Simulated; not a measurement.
# The stack of 1T-SnSe2 under Ga2Se2, shifted by two thirds of the diagonal between two gates, part 3 of 3

How do the bands of the stack of 1T-SnSe2 under Ga2Se2, shifted by two thirds of the diagonal follow a displacement field between two gates?

Plane-wave DFT, PBE-D3(BJ), built-in PAW (the session's first sound run).

So far, gap along the path (eV): step 3 (gated layer, displacement field 0, start network) 0.435; step 4 (displacement field 0.905 V/nm) 0.363; step 5 (displacement field 1.81 V/nm) 0.290; step 6 (displacement field 2.71 V/nm) 0.220.

## (7) Gated layer, displacement field 3.62 V/nm

input.yaml reads:

```yaml
crystal:
  lattice:
    - [3.7997727291, 0.0, 0.0]
    - [-1.8998863646, 3.290699712, 0.0]
    - [0.0, 0.0, 50.840090062]
  atoms:
    - { symbol: Se, position: [0.6666666667, 0.3333333333, 0.3914233821] }
    - { symbol: Sn, position: [0.0, 0.0, 0.4230196493] }
    - { symbol: Se, position: [0.3333333333, 0.6666666667, 0.454619227] }
    - { symbol: Se, position: [0.0, 0.0, 0.514614416] }
    - { symbol: Ga, position: [0.6666666667, 0.3333333333, 0.5374933737] }
    - { symbol: Ga, position: [0.6666666667, 0.3333333333, 0.5856128724] }
    - { symbol: Se, position: [0.0, 0.0, 0.6085766179] }
  periodic: [true, true, false]
  symmetry: { detect: true }
kpoints:
  mp_grid: { grid: [24, 24, 1] }
  band_path:
    path: [[0, 0, 0], [0.5, 0, 0], [0.33333333, 0.33333333, 0], [0, 0, 0]]
    npoints: 16
hamiltonian:
  xc: pbe
  dispersion: d3bj
scf:
  occupations: { method: fermi_dirac, width: 0.02585 }
  convergence: { dr2_threshold: 1.0e-10 }
output:
  forces: true
  eigenvalues: true
  dos: { projected: true, e_range: [-3, 3], de: 0.01 }
  write_potential: true
  write_density: true
  volumetric_format: npy
  elf: true
external_charges:
  - { charge: 0, barrier: 10, axis: 3, height: 35.44, sigma: 0.25 }
  - { charge: -0.025008, axis: 3, height: 36.94, sigma: 0.5 }
  - { charge: 0, barrier: 10, axis: 3, height: 15.4, sigma: 0.25 }
  - { charge: 0.025008, axis: 3, height: 13.9, sigma: 0.5 }
```

Command:

```
> dft run input.yaml --threads 4 --pin off --max-ram 12288MiB --backend cpu --events-out ev --progress --plain --runs-dir out
```

Numbers of over 12 decimals in the logs are rounded to 6 here.

The program printed:

```text
[...]
Crystal: 7 atoms, lattice volume = 635.700 Å³
Basis set: ecut = 420 eV, 12445 PW (Γ), exchange–correlation on 54×54×720 points (8 copies of the dense FFT grid, shifted against one another)
Bands: 63, of which v1, the nominal top of the filled ones, is band 52 counted from 1 (51 counted from 0)
Symmetry: 6 space group operations
[...]
k-points: 61 of 576 (time reversal used)
[...]
--- Band table (eV; the first three rows and the last of 61) ---
  k-point 0: bands = [... 48 lower, -6.1755, -6.1365, -6.1365, -5.6990, -4.3662, -3.5451, -2.8758, -2.8189, ... 7 higher]
  k-point 1: bands = [... 48 lower, -6.2581, -6.1953, -6.1205, -5.6316, -4.2404, -3.4362, -2.7485, -2.6898, ... 7 higher]
  k-point 2: bands = [... 48 lower, -6.4853, -6.2697, -6.0901, -5.5519, -3.9858, -3.1826, -2.4562, -2.3904, ... 7 higher]
  k-point 60: bands = [... 48 lower, -7.3010, -7.0900, -7.0632, -7.0125, -4.2945, -3.0536, -2.4300, -1.0672, ... 7 higher]
[key lines of the parts left out:]
SCF converged after 16 iterations
Free energy (F): -35471.762578 eV
Fermi energy:    -5.413125 eV
```

The job ended after 2.3 min (4 threads of Arm Neoverse V2, shared host; peak memory 2.6 GiB; 9 min of CPU time).

The gap, the smaller of path and mesh, is 0.159 eV.

## (8) Gated layer, displacement field -1.81 V/nm

Changes to input.yaml since step 7:

```diff
@@ -36,4 +36,4 @@
   - { charge: 0, barrier: 10, axis: 3, height: 35.44, sigma: 0.25 }
-  - { charge: -0.025008, axis: 3, height: 36.94, sigma: 0.5 }
+  - { charge: 0.012504, axis: 3, height: 36.94, sigma: 0.5 }
   - { charge: 0, barrier: 10, axis: 3, height: 15.4, sigma: 0.25 }
-  - { charge: 0.025008, axis: 3, height: 13.9, sigma: 0.5 }
+  - { charge: -0.012504, axis: 3, height: 13.9, sigma: 0.5 }
```

The program printed:

```text
[...]
Crystal: 7 atoms, lattice volume = 635.700 Å³
Basis set: ecut = 420 eV, 12445 PW (Γ), exchange–correlation on 54×54×720 points (8 copies of the dense FFT grid, shifted against one another)
Bands: 63, of which v1, the nominal top of the filled ones, is band 52 counted from 1 (51 counted from 0)
Symmetry: 6 space group operations
[...]
k-points: 61 of 576 (time reversal used)
[...]
--- Band table (eV; the first three rows and the last of 61) ---
  k-point 0: bands = [... 48 lower, -6.2657, -5.8856, -5.8856, -5.8491, -4.2800, -3.5985, -3.0311, -2.6213, ... 7 higher]
  k-point 1: bands = [... 48 lower, -6.3301, -6.0055, -5.8615, -5.7760, -4.1258, -3.5125, -2.9049, -2.4890, ... 7 higher]
  k-point 2: bands = [... 48 lower, -6.4704, -6.2952, -5.8275, -5.7092, -3.8044, -3.3175, -2.6112, -2.1874, ... 7 higher]
  k-point 60: bands = [... 48 lower, -7.4699, -7.3240, -6.8195, -6.7624, -4.0294, -3.2651, -2.6286, -1.2228, ... 7 higher]
[key lines of the parts left out:]
SCF converged after 17 iterations
Free energy (F): -35471.796580 eV
Fermi energy:    -5.361392 eV
```

The job ended after 2.3 min (4 threads; peak memory 2.6 GiB).

The gap, the smaller of path and mesh, is 0.576 eV.

## (9) The series together

This step: plane-wave DFT, PBE-D3(BJ), built-in PAW; response to a displacement field between two gates.

The potential behind each gate is read from every run and counted from the uncharged case.

Numbers from this step:

```yaml
electrostatic_distance_between_the_gates: 10.83 Å
geometric_distance_between_the_gates: 23.04 Å
```

Electron's potential behind the upper gate less behind the lower, less the value without field. Table of step of the electron's potential energy between the gates by displacement field D/eps0:

| displacement field D/eps0 (V/nm) | step of the electron's potential energy between the gates (eV) |
| --- | --- |
| -1.81 | -1.97 |
| 0.00 | 0 |
| 0.90 | 0.984 |
| 1.81 | 1.97 |
| 2.71 | 2.94 |
| 3.62 | 3.90 |

The smaller of the gaps on the path and on the k-mesh, counted as 0 under 0.03 eV. Table of gap by displacement field D/eps0:

| displacement field D/eps0 (V/nm) | gap (eV) |
| --- | --- |
| -1.81 | 0.576 |
| 0.00 | 0.435 |
| 0.90 | 0.363 |
| 1.81 | 0.29 |
| 2.71 | 0.220 |
| 3.62 | 0.159 |

By hand: 3.62 V/nm over the 23.04 Å between the sheets would give 8.34 V in vacuum; the run has 3.90 V, as over 10.79 Å.

## (10) Varying the input

This step: plane-wave DFT, PBE-D3(BJ), built-in PAW, but for the change named below.

A run with a changed input: it repeats the earlier run at 0.905 V/nm with hamiltonian.xc from pbe to r2scan, scf.occupations.width from 0.02585 removed and scf.occupations.method from fermi_dirac to tetrahedron.

input.yaml, the sections that differ from step 8:

```yaml
hamiltonian:
  xc: r2scan
  dispersion: d3bj
scf:
  occupations: { method: tetrahedron }
  convergence: { dr2_threshold: 1.0e-10 }
output:
  forces: true
  eigenvalues: true
  write_potential: true
  write_density: true
  volumetric_format: npy
external_charges:
  - { charge: 0, barrier: 10, axis: 3, height: 35.44, sigma: 0.25 }
  - { charge: -0.006252, axis: 3, height: 36.94, sigma: 0.5 }
  - { charge: 0, barrier: 10, axis: 3, height: 15.4, sigma: 0.25 }
  - { charge: 0.006252, axis: 3, height: 13.9, sigma: 0.5 }
# crystal, kpoints: as in step 8
```

The program printed:

```text
Warning: output.forces, output.stress, relax.cell or npt_langevin: where a Kohn–Sham band that disperses or a degenerate level is filled in part under the method tetrahedron, the forces or the stress that this run publishes need not agree with its energy (scf.occupations.method in the input reference, under Limitations); prefer a smearing scheme for the forces or the stress
Warning: the engine holds no damping parameters fitted to this dispersion correction and functional, so the run takes those fitted to r2scan beside the three-body term, which d3bj leaves out (hamiltonian.dispersion, under Limitations)
[...]
Crystal: 7 atoms, lattice volume = 635.700 Å³
Basis set: ecut = 500 eV, 15893 PW (Γ), exchange–correlation on 120×120×1500 points (64 copies of the dense FFT grid, shifted against one another)
Bands: 63, of which v1, the nominal top of the filled ones, is band 52 counted from 1 (51 counted from 0)
Symmetry: 6 space group operations
[...]
k-points: 61 of 576 (time reversal used)
[...]
SCF iter   1: F=—  HF=-35536.479080 eV  |F-HF|=—  |Δ(HF+E_count)|=         —  Δρ=4.17e-3  dr2=2.81e-1  dr2_τ=1.60e-2  ethr=1.77e-3  ⟨swp⟩=13.8  Hψ=23801  notcnv=0  defer=64
[...]
SCF iter  15: F=-35536.485151 eV  HF=-35536.485151 eV  |F-HF|=1.09e-10  |Δ(HF+E_count)|=  2.98e-10  Δρ=4.35e-8  dr2=4.86e-11  dr2_τ=5.15e-13  ethr=1.00e-12  ⟨swp⟩=9.0  Hψ=21121  notcnv=0
SCF 1 converged in 15 iterations: F = -35536.485151 eV  dr2 = 4.86e-11
[...]
SCF converged after 15 iterations
Stability not checked: this state was not tested for a lower state beside it, because cold or Methfessel-Paxton smearing, or corrected tetrahedra, fill the levels in a way that the test cannot read (fill_not_monotonic; see scf.lower_state_search)
Free energy (F): -35536.485151 eV
[...]
Internal energy: -35536.485151 eV  (E = F + TS)
E sigma→0 (E₀):  -35536.485151 eV
Fermi energy:    -5.867054 eV
[...]
--- Forces (eV/Å), atoms and charges each counted from 1 ---
  atom   1  Se     0.00000000     0.00000000     0.24562821
  atom   2  Sn    -0.00000000     0.00000000     0.00526151
  atom   3  Se    -0.00000000    -0.00000000    -0.32004748
  atom   4  Se     0.00000000     0.00000000     0.28117590
  atom   5  Ga    -0.00000000     0.00000000    -0.10357506
  atom   6  Ga     0.00000000     0.00000000     0.15862422
  atom   7  Se    -0.00000000    -0.00000000    -0.26704581
  external charge   1     0.00000000     0.00000000     0.00029253
  external charge   2     0.00000000     0.00000000    -0.00028285
  external charge   3     0.00000000     0.00000000    -0.00031385
  external charge   4     0.00000000     0.00000000     0.00028281
  max |Σ_I F_I| component, the external charges' with the atoms': 1.35e-7 eV/Å
--- Band table (eV; the first three rows and the last of 61) ---
  k-point 0: bands = [... 48 lower, -6.6109, -6.3586, -6.3586, -5.9959, -4.1884, -3.4281, -2.6981, -2.5460, ... 7 higher]
  k-point 1: bands = [... 48 lower, -6.6387, -6.4615, -6.3340, -5.9461, -4.0671, -3.3319, -2.5742, -2.4193, ... 7 higher]
  k-point 2: bands = [... 48 lower, -6.7367, -6.7170, -6.2990, -5.8867, -3.8190, -3.1007, -2.2909, -2.1285, ... 7 higher]
  k-point 60: bands = [... 48 lower, -7.7099, -7.5446, -7.2819, -7.2501, -4.2019, -3.1752, -2.4133, -0.9853, ... 7 higher]
```

The job ended after 3.4 min (4 threads; peak memory 3.6 GiB; 13 min of CPU time).

This step gave:

- gap on the k-mesh: 0.5763 eV
- gap along the path: 0.5747 eV
- smallest direct gap along the path: 1.382 eV
- gap, the smaller of path and mesh: 0.5747 eV
- potential beyond the upper barrier and gate, less the barrier, from the Fermi level: 6.364 eV

Electronic bands along the path, in eV, zero at the Fermi level:

```
  point  band 49  band 50  band 51  band 52  band 53  band 54  band 55  band 56
      Γ    -0.74    -0.49    -0.49    -0.13     1.68     2.44     3.17     3.32
halfway    -1.43    -1.29    -0.55    -0.28     1.71     2.94     3.19     4.34
      M    -1.96    -1.63    -1.08    -0.81     0.58     2.42     2.46     4.11
halfway    -1.88    -1.65    -1.34    -1.10     1.35     2.97     3.15     4.61
      K    -1.84    -1.68    -1.41    -1.38     1.67     2.69     3.45     4.88
halfway    -1.90    -1.37    -0.98    -0.34     2.04     3.55     3.68     4.52
      Γ    -0.74    -0.49    -0.49    -0.13     1.68     2.44     3.17     3.32
```

Force by atom:

| atom | x (eV/Å) | y (eV/Å) | z (eV/Å) | size |
| --- | --- | --- | --- | --- |
| Se1 | 0.000 | 0.000 | 0.246 | 0.246 |
| Sn2 | 0.000 | 0.000 | 0.005 | 0.005 |
| Se3 | 0.000 | 0.000 | -0.320 | 0.320 |
| Se4 | 0.000 | 0.000 | 0.281 | 0.281 |
| Ga5 | 0.000 | 0.000 | -0.104 | 0.104 |
| Ga6 | 0.000 | 0.000 | 0.159 | 0.159 |
| Se7 | 0.000 | 0.000 | -0.267 | 0.267 |

```
                                                                                quantity  this run  earlier run  difference
                                                                 gap along the path (eV)    0.5747       0.3627        0.21
                                                 smallest direct gap along the path (eV)     1.382        1.100        0.28
potential beyond the upper barrier and gate, less the barrier, from the Fermi level (eV)     6.364        5.868        0.50
```

What moves beyond 0.01 in its unit (for the dipole 0.5 % and 5e-5 e·Å): potential beyond the upper barrier and gate, less the barrier, from the Fermi level (+0.495 eV), smallest direct gap along the path (+0.281 eV) and gap along the path (+0.212 eV).

## (11) Varying the input

This step: plane-wave DFT, PBE-D3(BJ), built-in PAW.

Another changed input: it repeats the earlier run at 0.905 V/nm with basis.ecutrho_ratio to 4 and scf.convergence.dr2_threshold from 1e-10 to 1e-09.

Changes to input.yaml since step 10:

```diff
@@ -21,7 +21,7 @@
 hamiltonian:
-  xc: r2scan
+  xc: pbe
   dispersion: d3bj
 scf:
-  occupations: { method: tetrahedron }
-  convergence: { dr2_threshold: 1.0e-10 }
+  occupations: { method: fermi_dirac, width: 0.02585 }
+  convergence: { dr2_threshold: 1.0e-09 }
 output:
@@ -37 +37,3 @@
   - { charge: 0.006252, axis: 3, height: 13.9, sigma: 0.5 }
+basis:
+  ecutrho_ratio: 4
```

The program printed:

```text
[...]
Crystal: 7 atoms, lattice volume = 635.700 Å³
Basis set: ecut = 420 eV, 12445 PW (Γ), exchange–correlation on 54×54×720 points (8 copies of the dense FFT grid, shifted against one another)
Bands: 63, of which v1, the nominal top of the filled ones, is band 52 counted from 1 (51 counted from 0)
Symmetry: 6 space group operations
[...]
k-points: 61 of 576 (time reversal used)
[...]
SCF iter  16: F=-35471.805746 eV  HF=-35471.805746 eV  |F-HF|=6.55e-11  |Δ(HF+E_count)|=   2.01e-9  Δρ=1.92e-7  dr2=4.49e-10  ethr=1.00e-12  ⟨swp⟩=22.0  Hψ=34917  notcnv=0
SCF 1 converged in 16 iterations: F = -35471.805746 eV  dr2 = 4.49e-10
[...]
SCF converged after 16 iterations
Free energy (F): -35471.805746 eV
[...]
Internal energy: -35471.805727 eV  (E = F + TS)
E sigma→0 (E₀):  -35471.805737 eV
Entropy (-TS):   -0.000019 eV (-0.003 meV/atom)
Fermi energy:    -5.386854 eV
[...]
--- Forces (eV/Å), atoms and charges each counted from 1 ---
  atom   1  Se    -0.00000000     0.00000000    -0.01349821
  atom   2  Sn    -0.00000000     0.00000000     0.02513063
  atom   3  Se     0.00000000    -0.00000000    -0.01177567
  atom   4  Se     0.00000000    -0.00000000    -0.01354794
  atom   5  Ga     0.00000000     0.00000000     0.01380031
  atom   6  Ga    -0.00000000     0.00000000     0.01319276
  atom   7  Se     0.00000000    -0.00000000    -0.01326427
  external charge   1     0.00000000     0.00000000     0.00041001
  external charge   2     0.00000000     0.00000000    -0.00028286
  external charge   3     0.00000000     0.00000000    -0.00044357
  external charge   4     0.00000000     0.00000000     0.00028280
  max |Σ_I F_I| component, the external charges' with the atoms': 4.00e-6 eV/Å
--- Band table (eV; the first three rows and the last of 61) ---
  k-point 0: bands = [... 48 lower, -6.2853, -6.0213, -6.0213, -5.7642, -4.3052, -3.5783, -2.9164, -2.7519, ... 7 higher]
  k-point 1: bands = [... 48 lower, -6.3130, -6.1346, -5.9972, -5.6979, -4.1652, -3.4808, -2.7890, -2.6212, ... 7 higher]
  k-point 2: bands = [... 48 lower, -6.4211, -6.3897, -5.9631, -5.6244, -3.8814, -3.2519, -2.4935, -2.3220, ... 7 higher]
  k-point 60: bands = [... 48 lower, -7.3633, -7.1998, -6.9432, -6.9003, -4.1639, -3.1470, -2.5164, -1.1049, ... 7 higher]
```

The job ended after 2.2 min (4 threads; peak memory 2.2 GiB).

This step gave:

| Item | Value |
| --- | --- |
| gap along the path | 0.3627 eV |
| smallest direct gap along the path | 1.100 eV |
| gap, the smaller of path and mesh | 0.3627 eV |
| potential beyond the upper barrier and gate, less the barrier, from the Fermi level | 5.868 eV |

The electronic bands at the labelled points (eV, zero at the Fermi level of the run, which the smearing sets inside the gap):

| point | band 49 | band 50 | band 51 | band 52 | band 53 | band 54 | band 55 | band 56 |
| --- | --- | --- | --- | --- | --- | --- | --- | --- |
| Γ | -0.90 | -0.63 | -0.63 | -0.38 | 1.08 | 1.81 | 2.47 | 2.63 |
| halfway | -1.56 | -1.43 | -0.69 | -0.47 | 1.25 | 2.39 | 2.58 | 3.66 |
| M | -2.08 | -1.79 | -1.23 | -0.94 | 0.16 | 1.85 | 1.94 | 3.47 |
| halfway | -2.02 | -1.79 | -1.48 | -1.25 | 0.93 | 2.50 | 2.58 | 4.00 |
| K | -1.98 | -1.81 | -1.56 | -1.51 | 1.22 | 2.24 | 2.87 | 4.28 |
| halfway | -2.03 | -1.52 | -1.13 | -0.52 | 1.60 | 3.04 | 3.08 | 3.92 |
| Γ | -0.90 | -0.63 | -0.63 | -0.38 | 1.08 | 1.81 | 2.47 | 2.63 |

```
                                                                                quantity  this run  earlier run  difference
                                                                 gap along the path (eV)    0.3627       0.3627     -1.2e-5
                                                 smallest direct gap along the path (eV)     1.100        1.100     -2.0e-6
potential beyond the upper barrier and gate, less the barrier, from the Fermi level (eV)     5.868        5.868           0
```

Nothing in the table moves by 0.01 in its unit. The run took 16 SCF cycles against 18.

The path shows an indirect gap of 0.36 eV (valence top between K and Γ, conduction bottom at M). The least direct gap is 1.10 eV.

## (12) Outcome

```yaml
gap_with_uncharged_gates: 0.435 eV
electrostatic_distance_between_the_gates: 10.8 Å
geometric_distance_between_the_gates: 23.0 Å
gap_at_3p62_v_nm: 0.159 eV
```

The gap goes from 0.44 to 0.16 eV at 3.6 V/nm. The layers screen the field: the voltage is that of a vacuum gap 12.2 Å narrower than the real distance. The gates are charged sheets behind model barriers, not atoms. Gaps are the smaller of those on the path and on the mesh; band edges between these points would make them smaller still. Spin-orbit coupling is left out, which matters for the bands of elements this heavy.

[Logs are printed without paths, hosts, clocks, repeated set-up lines and the standing remarks that a program may print on its own settings, such as how far it seeks lower states.]

[Hosts, paths, dates, database ids (printed as entryN), source tags and the programs' standing remarks are cut or masked in the printed files.]

[Maps of the electrostatic potential energy from the program leave out the sawtooth potential of an applied field or a dipole correction, so their vacuum need not be flat; planar profiles and work functions include it.]
